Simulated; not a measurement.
## Te2Pd monolayer (2H) under uniaxial strain along a, the zigzag direction, with the width clamped

Wanted: the shifts of the zone-centre modes of Te2Pd monolayer (2H) with strain.

Calculated with an electronic-structure code; DFT LDA, scalar-relativistic, plane waves, PAW; PAW set soft_1.

## (1) The structure

The cell holds 3 atoms: 1 Pd and 2 Te. Its edges and angles: a = 3.880 Å, b = 3.880 Å, c = 31.000 Å, α = 90.0°, β = 90.0°, γ = 120.0°. Vacuum lies along c. The height across the vacuum is the one that the program set for its solve, not the one typed.

## (2) A rough relaxation first

The start is far from rest, so a relaxation with loose tolerances brings it close first. The program lengthens the typed cell of 20.0 Å along the normal to 31.0 Å, as its cut-off of the electrostatics needs, and moves no atom.

input.yaml reads:

```yaml
crystal:
  lattice:
    - [3.88, 0.0, 0.0]
    - [-1.94, 3.36018, 0.0]
    - [0.0, 0.0, 20.0]
  atoms:
    - { symbol: Pd, position: [0.333333, 0.666667, 0.5] }
    - { symbol: Te, position: [0.666667, 0.333333, 0.59] }
    - { symbol: Te, position: [0.666667, 0.333333, 0.41] }
  periodic: [true, true, false]
kpoints:
  mp_grid: { grid: [6, 6, 1] }
hamiltonian:
  xc: lda
  pseudopotentials: { kind: paw, paw: { folder: soft_1 }, xc_functional: pbe }
scf:
  occupations: { method: gaussian, width: 0.1 }
output:
  forces: true
  stress: true
  eigenvalues: true
relax:
  adjacent_minimum: "off"
  f_tol: 0.05
  max_steps: 80
  cell: { stress_2d_tol: 0.02 }
```

Command:

```console
> dft run input.yaml --threads 4 --pin off --max-ram 16384MiB --backend cpu --events-out ev --progress --plain --runs-dir out
```

Numbers of over 12 decimals in the logs are rounded to 6 here.

The program printed:

```text
[...]
F+E_penalty+E_count = -20499.28099988 eV   max|allowed force component| = 5.862e-4 eV/Å   (the final SCF, on the basis selected at the relaxed cell)
  cell:  # Å, volume = 376.5165 Å³
    - [3.744949, 0, 0]
    - [-1.872474, 3.243221, 0]
    - [0, 0, 31.0]
  atoms:
    - { symbol: Pd, position: [0.333333, 0.666667, 0.322581] }
    - { symbol: Te, position: [0.666667, 0.333333, 0.372811] }
    - { symbol: Te, position: [0.666667, 0.333333, 0.272350] }
[key lines of the parts left out:]
SCF converged after 7 iterations
Free energy (F): -20499.281000 eV
Fermi energy:    -4.551979 eV
P = ½ c Tr σ = 0.0011 N/m
```

It took 25 s on 4 threads of Arm Neoverse V1, shared host; peak memory 0.66 GiB.

The steps of the relaxation:

```tsv
step	energy less that of the first step (eV)	largest force component (eV/Å)	volume (Å³)
1	0.0000	2.0478	404.16
2	-0.7100	0.9414	395.58
3	-0.7465	0.9775	385.23
4	-0.8290	0.0397	383.34
5	-0.8308	0.0127	380.56
6	-0.8319	0.0038	376.27
7	-0.8318	0.0003	376.52
8*	-0.8303	0.0006	376.52
```

Relaxation steps marked * repeat the geometry before them on a plane-wave basis chosen anew for their cell, so energy and pressure can jump there.

The run keeps the 12 symmetry operations that it works with, so distortions that break them were not tested.

```tsv
cell as run	before	after	change
a (Å)	3.880	3.745	-3.5 %
b (Å)	3.880	3.745	-3.5 %
```

The atoms that moved most (Å, along periodic axes as changes of fractional coordinates times the final cell, across vacuum about the mean position):

```tsv
atom	dx	dy	dz	length
Te2	0.000	0.000	-0.243	0.243
Te3	0.000	0.000	0.243	0.243
```

Final coordinates:

```xyz
3
Lattice="3.7449 0.0000 0.0000 -1.8725 3.2432 0.0000 0.0000 0.0000 31.0000" Properties=species:S:1:pos:R:3
Pd    0.0000    2.1621   10.0000
Te    1.8725    1.0811   11.5571
Te    1.8725    1.0811    8.4429
```

This step gave:

```yaml
gap_on_the_k_mesh: 0 eV
area_per_atom: 4.049 Å²
```

The relaxation ends with a largest force component of 5.9e-4 eV/Å.

## (3) Bringing the structure to rest

Harmonic phonons are second derivatives at a point where the forces vanish, and they are wanted at zero stress, so atoms and cell are relaxed first.

input.yaml reads:

```yaml
crystal:
  lattice:
    - [3.7449485536, 0.0, 0.0]
    - [-1.8724742768, 3.2432205833, 0.0]
    - [0.0, 0.0, 31.0]
  atoms:
    - { symbol: Pd, position: [0.3333333333, 0.6666666667, 0.3225806452] }
    - { symbol: Te, position: [0.6666666667, 0.3333333333, 0.3728108061] }
    - { symbol: Te, position: [0.6666666667, 0.3333333333, 0.2723504842] }
  periodic: [true, true, false]
kpoints:
  mp_grid: { grid: [15, 15, 1] }
hamiltonian:
  xc: lda
  pseudopotentials: { kind: paw, paw: { folder: soft_1 }, xc_functional: pbe }
scf:
  occupations: { method: gaussian, width: 0.1 }
output:
  forces: true
  stress: true
  eigenvalues: true
  write_density: true
  write_potential: true
  elf: true
  volumetric_format: npy
relax:
  adjacent_minimum: "off"
  f_tol: 0.005
  max_steps: 80
  cell: { stress_2d_tol: 0.02 }
```

The program printed:

```text
[...]
Crystal: 3 atoms, lattice volume = 376.517 Å³
Basis set: ecut = 420 eV, 7387 PW (Γ)
Bands: 30, of which v1, the nominal top of the filled ones, is band 25 counted from 1 (24 counted from 0)
Symmetry: 12 space group operations
[...]
k-points: 27 of 225 (time reversal used)
[...]
SCF iter   1: F=—  HF=-20502.278218 eV  |F-HF|=—  |Δ(HF+E_count)|=         —  Δρ=6.17e-2  dr2=2.22e1  ethr=3.10e-3  ⟨swp⟩=17.2  Hψ=6206  notcnv=0
[...]
SCF iter  11: F=-20499.280543 eV  HF=-20499.280543 eV  |F-HF|=2.26e-10  |Δ(HF+E_count)|=  1.53e-10  Δρ=3.53e-7  dr2=4.50e-10  ethr=1.89e-11  ⟨swp⟩=10.5  Hψ=6317  notcnv=0
SCF 1 converged in 11 iterations: F = -20499.280543 eV  dr2 = 4.50e-10
[...]
relax step   1: F+E_penalty+E_count = -20499.28054303 eV  Δ(F+E_penalty+E_count) = +0.000e0 eV  max|allowed force component| = 2.029e-2 eV/Å  Δτ_max = 0.0000 Å  P = -0.030 N/m  Ω = 376.517 Å³  fix = [c, alpha, beta]  reactions: c +0.000 N/m  (11 SCF iters, dr2 threshold 1.00e-7 eV, accepted)
Crystal: 3 atoms, lattice volume = 376.732 Å³
Basis set: ecut = 420 eV, 7399 PW (Γ)
[...]
SCF iter   6: F=-20499.280460 eV  HF=-20499.280460 eV  |F-HF|=3.68e-9  |Δ(HF+E_count)|=   3.76e-7  Δρ=4.96e-7  dr2=2.62e-9  ethr=5.15e-11  ⟨swp⟩=20.1  Hψ=8125  notcnv=0
SCF 2 converged in 6 iterations: F = -20499.280460 eV  dr2 = 2.62e-9
[...]
relax step   2: F+E_penalty+E_count = -20499.28045954 eV  Δ(F+E_penalty+E_count) = +8.349e-5 eV  max|allowed force component| = 3.550e-2 eV/Å  Δτ_max = 0.0061 Å  P = +0.131 N/m  Ω = 376.732 Å³  energy of the carried Pulay correction = -1.328e-5 eV  fix = [c, alpha, beta]  (6 SCF iters, dr2 threshold 2.57e-8 eV, rejected (line search))
Crystal: 3 atoms, lattice volume = 376.821 Å³
[...]
SCF iter   8: F=-20499.280580 eV  HF=-20499.280580 eV  |F-HF|=9.09e-11  |Δ(HF+E_count)|=  4.73e-11  Δρ=1.34e-8  dr2=1.06e-12  ethr=1.00e-12  ⟨swp⟩=12.5  Hψ=5981  notcnv=0
SCF 3 converged in 8 iterations: F = -20499.280580 eV  dr2 = 1.06e-12
relax step   3: F+E_penalty+E_count = -20499.28057984 eV  Δ(F+E_penalty+E_count) = -3.681e-5 eV  max|allowed force component| = 6.229e-4 eV/Å  Δτ_max = 0.0030 Å  P = +0.019 N/m  Ω = 376.821 Å³  energy of the carried Pulay correction = -1.881e-5 eV  fix = [c, alpha, beta]  reactions: c +0.000 N/m  (8 SCF iters, accepted)
[...]
SCF iter   7: F=-20499.280593 eV  HF=-20499.280593 eV  |F-HF|=4.38e-9  |Δ(HF+E_count)|=   6.64e-9  Δρ=1.80e-8  dr2=1.03e-12  ethr=1.00e-12  ⟨swp⟩=16.1  Hψ=6880  notcnv=0
SCF 4 converged in 7 iterations: F = -20499.280593 eV  dr2 = 1.03e-12
relax step   4: F+E_penalty+E_count = -20499.28059342 eV  Δ(F+E_penalty+E_count) = -1.359e-5 eV  max|allowed force component| = 6.205e-4 eV/Å  Δτ_max = 0.0000 Å  P = +0.019 N/m  Ω = 376.821 Å³  fix = [c, alpha, beta]  reactions: c +0.000 N/m  stress off target by 1.94e-2 N/m on what of the cell is left free  SCF on the basis re-selected at this cell (its energy is not comparable with the rows above)  (7 SCF iters)
basis re-selected at this cell: Δ(F+E_penalty+E_count) = -1.359e-5 eV, ΔP = +0.000 N/m vs the last step (what re-selecting the basis moved, of the pressure what is left beyond the Pulay correction that the steps carried, after the strain that the cell walked since its last selection, with what the two solves' SCF thresholds leave and, on support functions, any second-order correction that the steps lacked; it is no m [...]
WARN: The output density's exchange-correlation potential varies sharply where the density is thin. Do not read a vacuum level from v_tot or v_xc, or from such a field of the output density. On a cell that repeats whose density bears no net charge and no dipole along the vacuum's axis use v_es (v_loc + v_h of the components); under efield.dipole_correction with no amplitude use v_es + v_field, which holds any externa [...]
SCF converged after 7 iterations
Free energy (F): -20499.280593 eV
[...]
Internal energy: -20499.263790 eV  (E = F + TS)
E sigma→0 (E₀):  -20499.272192 eV
Entropy (-TS):   -0.016803 eV (-5.601 meV/atom)
Fermi energy:    -4.525222 eV
[...]
--- Forces (eV/Å), atoms counted from 1 ---
  atom   1  Pd     0.00000000     0.00000000     0.00000000
  atom   2  Te     0.00000000     0.00000000     0.00062051
  atom   3  Te     0.00000000     0.00000000    -0.00062051
  max |Σ_I F_I| component: 3.70e-17 eV/Å
--- 2D stress c σ (N/m, compression-positive) ---
        0.019427       0.000000       0.000000
       -0.000000       0.019427       0.000000
        0.000000       0.000000       0.000000
  P = ½ c Tr σ = 0.0194 N/m
--- Band table (eV; the first three rows and the last of 27) ---
  k-point 0: bands = [... 21 lower, -7.1728, -5.8404, -3.3162, -3.3162, -3.1580, -3.1580, -0.9750 (-0.9753°), -0.3751, ... 1 higher]
  k-point 1: bands = [... 21 lower, -7.1938, -5.7680, -3.6940, -3.4559, -3.4536, -3.1586, -0.8305 (-0.8309°), -0.3068, ... 1 higher]
  k-point 2: bands = [... 21 lower, -7.2685, -5.5983, -4.4593, -4.1038, -3.8117, -3.1609, -0.5988 (-0.5994°), -0.1175, ... 1 higher]
  k-point 26: bands = [... 21 lower, -7.8570, -7.7745, -7.5900, -5.8543, -4.9073, -3.0298, -0.5806, -0.3373, ... 1 higher]
  ° read free of the cell's end (the report's vacuum.weakly_bound_levels)
--- Relaxed structure (3 steps of the walk, 2 accepted, 1 SCFs on fresh bases) ---
[...]
cell:  # Å, volume = 376.8211 Å³
    - [3.746463, 0.0, 0.0]
    - [-1.873231, 3.244532, 0.0]
    - [0.0, 0.0, 31.0]
  atoms:
    - { symbol: Pd, position: [0.333333, 0.666667, 0.322581] }
    - { symbol: Te, position: [0.666667, 0.333333, 0.372714] }
    - { symbol: Te, position: [0.666667, 0.333333, 0.272447] }
```

It took 50 s on 4 threads; peak memory 0.76 GiB.

Little changed from the start: no atom moved by 0.005 Å and no cell edge by 0.1 %.

This step gave:

| Quantity | Value |
| --- | --- |
| area per atom | 4.052 Å² |

Electrostatic potential energy in the ac plane at fractional y = 0.333, with atoms of Te within 0.2 Å of it. With pseudopotentials it is smooth inside the atoms' cores, unlike the true potential.

Ten even steps from '0' (-28 eV) to '9' (0 eV), each cell a mean:
```
99999999999999
99999999999999
99999999999999
99999999999999
99999999999999
99999999999999
99999999999999
99999999999999
99999999999999
99999999999999
99999999999999
99999999999999
99999999999999
99999999999999
89998732344225
88888742344235
87778765444567
78998610465104
99999988777789
99999999999999
99999999999999
99999999999999
99999999999999
99999999999999
```
Columns run along a (3.7 Å; values clipped at the 3rd and 97th percentile), rows up along c (31.0 Å). Atoms in or near the plane, at fractional coordinates: Te at (0.67, 0.37), Te at (0.67, 0.27).

ELF in the ac plane at fractional y = 0.333, with atoms of Te within 0.2 Å of it. It is the smooth field of the valence electrons, not physical close to the nuclei.

Values, 24 rows by 14 columns, each cell a mean:
```
0.00 0.00 0.00 0.00 0.00 0.00 0.00 0.00 0.00 0.00 0.00 0.00 0.00 0.00
0.00 0.00 0.00 0.00 0.00 0.00 0.00 0.00 0.00 0.00 0.00 0.00 0.00 0.00
0.00 0.00 0.00 0.00 0.00 0.00 0.00 0.00 0.00 0.00 0.00 0.00 0.00 0.00
0.00 0.00 0.00 0.00 0.00 0.00 0.00 0.00 0.00 0.00 0.00 0.00 0.00 0.00
0.00 0.00 0.00 0.00 0.00 0.00 0.00 0.00 0.00 0.00 0.00 0.00 0.00 0.00
0.00 0.00 0.00 0.00 0.00 0.00 0.00 0.00 0.00 0.00 0.00 0.00 0.00 0.00
0.00 0.00 0.00 0.00 0.00 0.00 0.00 0.00 0.00 0.00 0.00 0.00 0.00 0.00
0.00 0.00 0.00 0.00 0.00 0.00 0.00 0.00 0.00 0.00 0.00 0.00 0.00 0.00
0.00 0.00 0.00 0.00 0.00 0.00 0.00 0.00 0.00 0.00 0.00 0.00 0.00 0.00
0.00 0.00 0.00 0.00 0.00 0.00 0.00 0.00 0.00 0.00 0.00 0.00 0.00 0.00
0.00 0.00 0.00 0.00 0.00 0.00 0.00 0.00 0.00 0.00 0.00 0.00 0.00 0.00
0.00 0.00 0.00 0.00 0.00 0.00 0.00 0.00 0.00 0.00 0.00 0.00 0.00 0.00
0.01 0.00 0.00 0.00 0.01 0.01 0.02 0.03 0.04 0.05 0.05 0.04 0.03 0.02
0.15 0.06 0.03 0.04 0.11 0.25 0.40 0.49 0.55 0.57 0.57 0.52 0.44 0.32
0.51 0.27 0.14 0.20 0.42 0.60 0.59 0.50 0.37 0.33 0.34 0.45 0.56 0.61
0.39 0.29 0.23 0.26 0.35 0.43 0.43 0.36 0.27 0.23 0.24 0.32 0.41 0.45
0.28 0.25 0.25 0.26 0.27 0.32 0.36 0.37 0.35 0.33 0.34 0.36 0.37 0.34
0.53 0.33 0.19 0.26 0.46 0.57 0.49 0.34 0.17 0.12 0.14 0.27 0.44 0.55
0.30 0.12 0.05 0.09 0.22 0.44 0.60 0.66 0.68 0.68 0.68 0.67 0.63 0.53
0.03 0.01 0.01 0.01 0.02 0.04 0.08 0.12 0.15 0.17 0.16 0.14 0.10 0.06
0.00 0.00 0.00 0.00 0.00 0.00 0.00 0.00 0.00 0.00 0.00 0.00 0.00 0.00
0.00 0.00 0.00 0.00 0.00 0.00 0.00 0.00 0.00 0.00 0.00 0.00 0.00 0.00
0.00 0.00 0.00 0.00 0.00 0.00 0.00 0.00 0.00 0.00 0.00 0.00 0.00 0.00
0.00 0.00 0.00 0.00 0.00 0.00 0.00 0.00 0.00 0.00 0.00 0.00 0.00 0.00
```
Columns run along a (3.7 Å), rows up along c (31.0 Å). Atoms in or near the plane, at fractional coordinates: Te at (0.67, 0.37), Te at (0.67, 0.27).

Valence density in the ac plane at fractional y = 0.333, with atoms of Te within 0.2 Å of it. It is the smooth field of the valence electrons, not physical close to the nuclei.

Values in e/Å³, 24 rows by 14 columns, each cell a mean:
```
 0  0  0  0  0  0  0  0  0  0  0  0  0  0
 0  0  0  0  0  0  0  0  0  0  0  0  0  0
 0  0  0  0  0  0  0  0  0  0  0  0  0  0
 0  0  0  0  0  0  0  0  0  0  0  0  0  0
 0  0  0  0  0  0  0  0  0  0  0  0  0  0
 0  0  0  0  0  0  0  0  0  0  0  0  0  0
 0  0  0  0  0  0  0  0  0  0  0  0  0  0
 0  0  0  0  0  0  0  0  0  0  0  0  0  0
 0  0  0  0  0  0  0  0  0  0  0  0  0  0
 0  0  0  0  0  0  0  0  0  0  0  0  0  0
 0  0  0  0  0  0  0  0  0  0  0  0  0  0
 0  0  0  0  0  0  0  0  0  0  0  0  0  0
 0  0  0  0  0  0  0  0  0  0  0  0  0  0
 0  0  0  0  0  0  0  0  0  0  0  0  0  0
 0  0  0  0  0  0  1  2  4  6  5  2  1  0
 0  0  0  0  0  0  1  1  4  5  5  2  1  0
 0  0  0  0  0  0  0  0  1  1  1  1  0  0
 0  0  0  0  0  0  1  3  7 10  9  4  1  1
 0  0  0  0  0  0  0  0  0  0  0  0  0  0
 0  0  0  0  0  0  0  0  0  0  0  0  0  0
 0  0  0  0  0  0  0  0  0  0  0  0  0  0
 0  0  0  0  0  0  0  0  0  0  0  0  0  0
 0  0  0  0  0  0  0  0  0  0  0  0  0  0
 0  0  0  0  0  0  0  0  0  0  0  0  0  0
```
Columns run along a (3.7 Å), rows up along c (31.0 Å). Atoms in or near the plane, at fractional coordinates: Te at (0.67, 0.37), Te at (0.67, 0.27).

## (4) Tight relaxation

Phonons need small forces and stress, so the relaxation is finished with tight tolerances on 15×15×1 k points.

input.yaml, the sections that differ from step 3:

```yaml
crystal:
  lattice:
    - [3.7464627595, 0.0, 0.0]
    - [-1.8732313797, 3.244531924, 0.0]
    - [0.0, 0.0, 31.0]
  atoms:
    - { symbol: Pd, position: [0.3333333333, 0.6666666667, 0.3225806452] }
    - { symbol: Te, position: [0.6666666667, 0.3333333333, 0.3727144473] }
    - { symbol: Te, position: [0.6666666667, 0.3333333333, 0.272446843] }
  periodic: [true, true, false]
scf:
  occupations: { method: methfessel_paxton, width: 0.2 }
relax:
  adjacent_minimum: "off"
  f_tol: 0.001
  max_steps: 60
  cell: { stress_2d_tol: 0.002 }
# kpoints, hamiltonian, output: as in step 3
```

The program printed:

```text
[...]
Crystal: 3 atoms, lattice volume = 376.821 Å³
Basis set: ecut = 420 eV, 7399 PW (Γ)
Bands: 30, of which v1, the nominal top of the filled ones, is band 25 counted from 1 (24 counted from 0)
Symmetry: 12 space group operations
[...]
k-points: 27 of 225 (time reversal used)
[...]
° read free of the cell's end (the report's vacuum.weakly_bound_levels)
--- Relaxed structure (5 steps of the walk, 5 accepted, 1 SCFs on fresh bases) ---
[...]
cell:  # Å, volume = 377.6093 Å³
    - [3.750379, -2.8897676606336305e-11, 0]
    - [-1.875190, 3.247924, 0]
    - [0, 0, 31.0]
  atoms:
    - { symbol: Pd, position: [0.333333, 0.666667, 0.322581] }
    - { symbol: Te, position: [0.666667, 0.333333, 0.372608] }
    - { symbol: Te, position: [0.666667, 0.333333, 0.272553] }
[key lines of the parts left out:]
SCF converged after 8 iterations
Free energy (F): -20499.276199 eV
Fermi energy:    -4.515432 eV
P = ½ c Tr σ = 0.0009 N/m
```

Wall time 68 s (4 threads); peak memory 0.77 GiB; 4.4 min of CPU time.

Relaxation path:

```tsv
step	energy less that of the first step (eV)	largest force component (eV/Å)	volume (Å³)
1	0.0000	0.0098	376.82
2	0.0000	0.0165	377.20
3	0.0000	0.0027	377.31
4	0.0000	0.0005	377.51
5	0.0000	0.0000	377.61
6*	0.0000	0.0000	377.61
```

Relaxation steps marked * repeat the geometry before them on a plane-wave basis chosen anew for their cell, so energy and pressure can jump there.

The run keeps the 12 symmetry operations that it works with, so distortions that break them were not tested.

```tsv
cell as run	before	after	change
a (Å)	3.746	3.750	+0.1 %
b (Å)	3.746	3.750	+0.1 %
```

Final coordinates:

```xyz
3
Lattice="3.7504 0.0000 0.0000 -1.8752 3.2479 0.0000 0.0000 0.0000 31.0000" Properties=species:S:1:pos:R:3
Pd    0.0000    2.1653   10.0000
Te    1.8752    1.0826   11.5509
Te    1.8752    1.0826    8.4491
```

This step gave:

- area per atom: 4.06 Å²

Valence density in the ac plane at fractional y = 0.333, with atoms of Te within 0.2 Å of it. It is the smooth field of the valence electrons, not physical close to the nuclei.

Ten steps, logarithmic in the rise over the least value, from '0' (0 e/Å³) to '9' (10 e/Å³), each cell a mean:
```
00000000000000
00000000000000
00000000000000
00000000000000
00000000000000
00000000000000
00000000000000
00000000000000
00000000000000
00000000000000
00000000000000
00000000000000
00000000000000
00000000011000
21111246888643
22222345788643
22332233454432
21112347999753
00000112222211
00000000000000
00000000000000
00000000000000
00000000000000
00000000000000
```
Columns run along a (3.8 Å), rows up along c (31.0 Å). Atoms in or near the plane, at fractional coordinates: Te at (0.67, 0.37), Te at (0.67, 0.27).

ELF in the ac plane at fractional y = 0.333, with atoms of Te within 0.2 Å of it. It is the smooth field of the valence electrons, not physical close to the nuclei.

Ten even steps from '0' (0.00) to '9' (0.68), each cell a mean:
```
00000000000000
00000000000000
00000000000000
00000000000000
00000000000000
00000000000000
00000000000000
00000000000000
00000000000000
00000000000000
00000000000000
00000000000000
00000000000000
20001357888764
74126887545689
54335665333466
43333455545555
74236875212368
41013689999997
00000011222110
00000000000000
00000000000000
00000000000000
00000000000000
```
Columns run along a (3.8 Å), rows up along c (31.0 Å). Atoms in or near the plane, at fractional coordinates: Te at (0.67, 0.37), Te at (0.67, 0.27).

Electrostatic potential energy in the ac plane at fractional y = 0.333, with atoms of Te within 0.2 Å of it. With pseudopotentials it is smooth inside the atoms' cores, unlike the true potential.

Values in eV, 24 rows by 14 columns, each cell a mean:
```
  0   0   0   0   0   0   0   0   0   0   0   0   0   0
  0   0   0   0   0   0   0   0   0   0   0   0   0   0
  0   0   0   0   0   0   0   0   0   0   0   0   0   0
  0   0   0   0   0   0   0   0   0   0   0   0   0   0
  0   0   0   0   0   0   0   0   0   0   0   0   0   0
  0   0   0   0   0   0   0   0   0   0   0   0   0   0
  0   0   0   0   0   0   0   0   0   0   0   0   0   0
  0   0   0   0   0   0   0   0   0   0   0   0   0   0
  0   0   0   0   0   0   0   0   0   0   0   0   0   0
  0   0   0   0   0   0   0   0   0   0   0   0   0   0
  0   0   0   0   0   0   0   0   0   0   0   0   0   0
  0   0   0   0   0   0   0   0   0   0   0   0   0   0
  0   0   0   0   0   0   0   0   0   0   0   0   0   0
  0   0   0   0   0  -1  -1  -1  -2  -2  -2  -1  -1  -1
 -4  -2  -1  -2  -3  -8 -17 -22 -18 -15 -16 -21 -20 -12
 -6  -4  -4  -4  -5  -8 -17 -22 -18 -16 -16 -21 -19 -12
 -5  -6  -7  -6  -6  -6  -9 -13 -16 -17 -16 -14 -10  -6
 -6  -3  -2  -2  -4 -11 -25 -28 -16  -9 -11 -25 -27 -17
 -1  -1  -1  -1  -1  -2  -3  -5  -7  -8  -8  -6  -4  -2
  0   0   0   0   0   0   0   0   0   0   0   0   0   0
  0   0   0   0   0   0   0   0   0   0   0   0   0   0
  0   0   0   0   0   0   0   0   0   0   0   0   0   0
  0   0   0   0   0   0   0   0   0   0   0   0   0   0
  0   0   0   0   0   0   0   0   0   0   0   0   0   0
```
Columns run along a (3.8 Å; values clipped at the 3rd and 97th percentile), rows up along c (31.0 Å). Atoms in or near the plane, at fractional coordinates: Te at (0.67, 0.37), Te at (0.67, 0.27).

The largest force component left is 0.036 meV/Å, within the tolerances set.

(Continued in part 2 of 2.)

[Logs are printed without paths, hosts, clocks, repeated set-up lines and the standing remarks that a program may print on its own settings, such as how far it seeks lower states.]

[Hosts, paths, dates, database ids (printed as entryN), source tags and the programs' standing remarks are cut or masked in the printed files.]
